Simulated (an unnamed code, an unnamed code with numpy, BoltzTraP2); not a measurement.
# SnGeTe2 (invented, started as alpha-NaFeO2): deformation potentials from strained cells, part 2 of 2

Aim: how do the band edges of SnGeTe2 (invented, started as alpha-NaFeO2) move and split under small strains? The cell was relaxed beforehand at this level; its volume lies 0.2 % under that of the starting entry.

unnamed code; DFT PBEsol, scalar-relativistic, plane waves, PAW.

So far. Step 5 (Strained cell: uniform, -0.5 %): The pressure is 0.80 GPa.

## Step 9: Strained cell: along z, -0.5 %

The same strain reversed: the difference of the two runs gives the linear term.

The cell differs from the one that the last finished run ended in (a 7.518 → 7.452 Å, b 7.518 → 7.452 Å, c 7.518 → 7.452 Å, α 33.3 → 33.6°, β 33.3 → 33.6°, γ 33.3 → 33.6°).

Contents of input.yaml:

```yaml
crystal:
  lattice:
    - [2.1519606534, 1.2424348954, 7.0251659698]
    - [-2.1519606534, 1.2424348954, 7.0251659698]
    - [0.0, -2.4848702921, 7.0251658821]
  atoms:
    - { symbol: Ge, position: [1.0, 0.0, 0.0] }
    - { symbol: Sn, position: [0.5, 0.5, 0.5] }
    - { symbol: Te, position: [0.2561771708, 0.2561771708, 0.2561771708] }
    - { symbol: Te, position: [0.7438228292, 0.7438228292, 0.7438228292] }
kpoints:
  mp_grid: { grid: [9, 9, 9] }
hamiltonian:
  xc: pbesol
scf:
  occupations: { method: gaussian, width: 0.01 }
  n_extra_bands: 7
output:
  forces: true
  stress: true
  eigenvalues: true
  eigenstates:
    kpoints:
      - [0.0, 0.5, 0.5]
      - [0.5, 0.0, 0.5]
      - [0.5, 0.5, 0.0]
      - [0.0, 0.0, 0.0]
      - [-0.025454949, 0.465303563, 0.465303563]
      - [0.465303563, -0.025454949, 0.465303563]
      - [0.465303563, 0.465303563, -0.025454949]
      - [0.0, 0.0, 0.0]
  write_potential: true
  volumetric_format: npy
relax:
  adjacent_minimum: "off"
  f_tol: 0.002
  max_steps: 30
```

Launch:

```
$ dft run input.yaml --threads 2 --pin off --max-ram 5120MiB --backend cpu --events-out ev --progress --plain --runs-dir out
```

Numbers of over 12 decimals in the logs are rounded to 6 here.

What it wrote:

```text
[...]
Crystal: 4 atoms, lattice volume = 112.698 Å³
Basis set: ecut = 420 eV, 2171 PW (Γ), FFT grids on a1−a2, a2, −a2+a3, exchange–correlation on 60×100×60 points (8 copies of the dense FFT grid, shifted against one another)
Bands: 37, of which v1, the nominal top of the filled ones, is band 30 counted from 1 (29 counted from 0)
Symmetry: 12 space group operations
[...]
--- Relaxed structure (2 steps of the walk, 2 accepted, 0 SCFs on fresh bases) ---
  F+E_penalty+E_count = -24007.01272300 eV   max|allowed force component| = 1.721e-3 eV/Å
  atoms:
    - { symbol: Ge, position: [1.0, 0.0, 0.0] }
    - { symbol: Sn, position: [0.5, 0.5, 0.500000] }
    - { symbol: Te, position: [0.256146, 0.256146, 0.256146] }
    - { symbol: Te, position: [0.743854, 0.743854, 0.743854] }
[key lines of the parts left out:]
SCF converged after 3 iterations
Free energy (F): -24007.012723 eV
Fermi energy:    9.974071 eV
P = ⅓ Tr σ = 0.2651 GPa (2.651 kbar)
```

Wall time 27 s (2 threads of Arm Neoverse V1, shared host); peak memory 0.58 GiB; 54 s of CPU time.

From the run's Fermi level; bands 1 to 30 are filled. Levels at the listed points:

| k1 | k2 | k3 | band 28 (eV) | band 29 (eV) | band 30 (eV) | band 31 (eV) | band 32 (eV) | band 33 (eV) |
| --- | --- | --- | --- | --- | --- | --- | --- | --- |
| 0 | 0.5 | 0.5 | -1.706 | -1.704 | -0.0734 | 0.0707 | 0.1822 | 0.2106 |
| 0.5 | 0 | 0.5 | -1.706 | -1.704 | -0.0734 | 0.0707 | 0.1822 | 0.2106 |
| 0.5 | 0.5 | 0 | -1.706 | -1.704 | -0.0734 | 0.0707 | 0.1822 | 0.2106 |
| 0 | 0 | 0 | -1.751 | -1.751 | -0.0593 | 0.0593 | 0.2098 | 0.2098 |
| -0.0255 | 0.4653 | 0.4653 | -1.722 | -1.72 | -0.1724 | 0.0948 | 0.2348 | 0.2828 |
| 0.4653 | -0.0255 | 0.4653 | -1.722 | -1.72 | -0.1724 | 0.0948 | 0.2348 | 0.2828 |
| 0.4653 | 0.4653 | -0.0255 | -1.722 | -1.72 | -0.1724 | 0.0948 | 0.2348 | 0.2828 |
| 0 | 0 | 0 | -1.751 | -1.751 | -0.0593 | 0.0593 | 0.2098 | 0.2098 |

## Step 10: Deformation potentials

Levels of different cells share no zero. Differences between bands need none; single edges are taken against a deep semicore band.

This step: DFT PBEsol, scalar-relativistic, plane waves, PAW (unnamed code with numpy post-processing).

This step gave:

```
modulus for uniform scaling (Voigt)     : 51.7 GPa
conduction volume potential             : -2.378 eV, from the deepest semicore band
valence volume potential                : -4.812 eV, from the deepest semicore band
longitudinal constants                  : 99.3, 99.3, 81.9 GPa, along x, y and z of the run's Cartesian frame, ions relaxed
effective acoustic potentials           : 4.77, 5.31 eV, electrons and holes, as the scattering model takes them: the volume part, with a shear part where a uniaxial potential or b and d were obtained; below cubic symmetry the r.m.s. over the strain directions that were run, each counted once
bulk modulus                            : 51.7 GPa
volume deformation potential of the gap : 2.434 eV, dE_gap/dlnV
pressure coefficient of the gap         : -49.2 meV/GPa
```

Central differences at +-0.005; hydro per unit volume strain; mean over a degenerate set; potential at the nuclei: smooth potential under a Gaussian of 0.2 Å, mean over atoms; neither reference gives absolute potentials. Deformation, by row:

| strain | band | point | kx (Å⁻¹) | ky (Å⁻¹) | kz (Å⁻¹) | dE/d(strain), from the electrostatic potential at the nuclei (eV) | the same from the deepest semicore band (eV) | lowest branch less the mean (eV) | highest branch less the mean (eV) |
| --- | --- | --- | --- | --- | --- | --- | --- | --- | --- |
| hydro | conduction | F | 0.73 | 0.421 | -0.297 | - | -2.378 | - | - |
| hydro | conduction | Γ | 0 | 0 | 0 | - | -2.533 | - | - |
| hydro | conduction | (0.03,-0.47,-0.47) | -0.716 | -0.414 | 0.269 | - | -2.366 | - | - |
| hydro | valence | Γ | 0 | 0 | 0 | - | -4.812 | - | - |
| xx | conduction | F | 0.73 | 0.421 | -0.297 | - | 0.799 | - | - |
| xx | conduction | F | 0 | -0.843 | -0.297 | - | -2.369 | - | - |
| xx | conduction | Γ | 0 | 0 | 0 | - | -5.241 | - | - |
| xx | conduction | (0.03,-0.47,-0.47) | -0.716 | -0.414 | 0.269 | - | 0.85 | - | - |
| xx | conduction | (0.03,-0.47,-0.47) | 0 | 0.827 | 0.269 | - | -1.97 | - | - |
| xx | valence | Γ | 0 | 0 | 0 | - | -7.496 | - | - |
| zz | conduction | F | 0.73 | 0.421 | -0.297 | - | -6.571 | - | - |
| zz | conduction | Γ | 0 | 0 | 0 | - | 3.185 | - | - |
| zz | conduction | (0.03,-0.47,-0.47) | -0.716 | -0.414 | 0.269 | - | -6.931 | - | - |
| zz | valence | Γ | 0 | 0 | 0 | - | 0.559 | - | - |

One per cent more volume, by uniform scaling, moves the gap of 0.10 eV by +24 meV.

## Step 11: Results

```yaml
modulus_for_uniform_scaling_voigt: 51.7 GPa
conduction_volume_potential: -2.378 eV, from the deepest semicore band
valence_volume_potential: -4.812 eV, from the deepest semicore band
longitudinal_constants: 99.3, 99.3, 81.9 GPa, along x, y and z of the run's Cartesian frame, ions relaxed
effective_acoustic_potentials: 4.77, 5.31 eV, electrons and holes, as the scattering model takes them: the volume part, with a shear part where a uniaxial potential or b and d were obtained; below cubic symmetry the r.m.s. over the strain directions that were run, each counted once
bulk_modulus: 51.7 GPa
volume_deformation_potential_of_the_gap: 2.434 eV, dE_gap/dlnV
pressure_coefficient_of_the_gap: -49.2 meV/GPa
```

**Reading.** The gap changes by 2.43 eV per unit of uniform volume strain, and by -49 meV per GPa of hydrostatic pressure. Uniform shrinking of the cell narrows the gap. Differences between bands need no reference. Shifts of a single edge depend on the reference, and the one used here is not absolute. Spin–orbit coupling is left out, which can shift and split bands of the heavier elements. The structure was built on a prototype and is not known to exist; its stability against other structures was not tested. Principal masses come from a fit over all directions and scatter against single directions by up to about 15 % where the bands are not parabolic. Below cubic symmetry pressure strains the axes unequally, so the pressure coefficient is built from the potentials along the axes and differs from −a/B.

[Launcher and loader lines and one remark on files are left out of these logs.]

[Logs are printed without paths, hosts, clocks, repeated set-up lines and the standing remarks that a program may print on its own settings, such as how far it seeks lower states.]

[Hosts, paths, dates, database ids (printed as entryN), source tags and the programs' standing remarks are cut or masked in the printed files.]
